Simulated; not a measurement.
Computed results, one entry a study.

### Effective band structure of AlIn3As4 (In on 75 % of the Al sites, one arrangement)

It takes space group Amm2 (No. 38, orthorhombic). Conventional cell: a = 4.213 Å, b = 8.427 Å, c = 11.918 Å, α = 90.00°, β = 90.00°, γ = 90.00°. Nearest to In lie 4 As at 2.59 to 2.64 Å. Al has 4 As at 2.48 to 2.51 Å nearest. Nearest to In lie 4 As at 2.59 to 2.61 Å. Nearest to As lie 1 Al at 2.48 Å and 3 In at 2.61 to 2.62 Å. As has 2 Al at 2.51 Å and 2 In at 2.64 Å nearest. Nearest to As lie 4 In at 2.59 Å. It derives from AlAs. Farther neighbours are not listed.

```yaml
method: DFT, LDA, plane-wave PAW, scalar-relativistic; PAW set soft_1
program: unnamed code
settings_of_one_run: cutoff 420 eV, 4×4×4 k-mesh, Fermi-Dirac occupations, smearing width 0.02 eV, photon energies (21.2, 150, 1486.7, 2150, 9251.7) eV, gaussian fwhm 0.2 eV, lorentzian fwhm at zero 0.05 eV, lorentzian slope 0.03 eV per eV, sample temperature 300 K, light linear, emission gaussian fwhm 0.2 eV, DOS method Gaussian, spectral half width 0.05 eV, supercell matrix ([2, 0, 0], [0, 2, 0], [0, 0, 2]), paw, PAW set soft 1
cost: 2 runs, 3 min in all on 4 threads of Arm Neoverse V2, shared host (the runs of this entry)
notes: The structure was built from a prototype and need not be the compound’s stable phase. At 1486.7 eV the valence spectrum has its highest listed peaks within 13 eV at 1.1 eV (As 4p), 1.9 eV (As 4p), 2.7 eV (As 4p), 5.6 eV (mixed, As 4p leading) and 10.3 eV (As 4s), and the deeper In 4d line at 14.2 eV is higher still (without the spin–orbit splitting that a measurement shows). Spin–orbit coupling is left out, which matters for the heavy atoms here.
least_gap_of_the_main_run_on_its_meshes_and_path: under 0.05 eV or none
weight_of_the_stored_levels_near_the_edges_6_ev_each_way_at_most_held_by_levels_of_under_half_a_state: 27 %, in 12.4 levels a point
strongest_listed_peak_within_13_ev_of_the_zero_at_1486p7_ev: 10.3 eV binding, mostly As 4s
strongest_listed_peak_within_13_ev_of_the_zero_at_21p2_ev: 1.9 eV binding, mostly As 4p
```

In AlIn3As4 (In on 75 % of the Al sites, one arrangement), 54 % of the unfolded weight of the stored levels near the edges (6 eV each way at most) lies in levels of weight 0.8 or more, which follow one band of the small cell, and 27 % in levels under 0.5; close or degenerate levels can share a band's weight without a visible splitting, and the cell has no clear gap on its mesh. At 21.2 eV the valence spectrum has its highest listed peaks within 10.8 eV at 1.1 eV (As 4p), 1.9 eV (As 4p), 2.7 eV (As 4p), 3.1 eV (As 4p) and 5.6 eV (As 4p).

[Logs are printed without paths, hosts, clocks, repeated set-up lines and the standing remarks that a program may print on its own settings, such as how far it seeks lower states.]

[Hosts, paths, dates, database ids (printed as entryN), source tags and the programs' standing remarks are cut or masked in the printed files.]

[Maps of the electrostatic potential energy from the program leave out the sawtooth potential of an applied field or a dipole correction, so their vacuum need not be flat; work functions include it.]
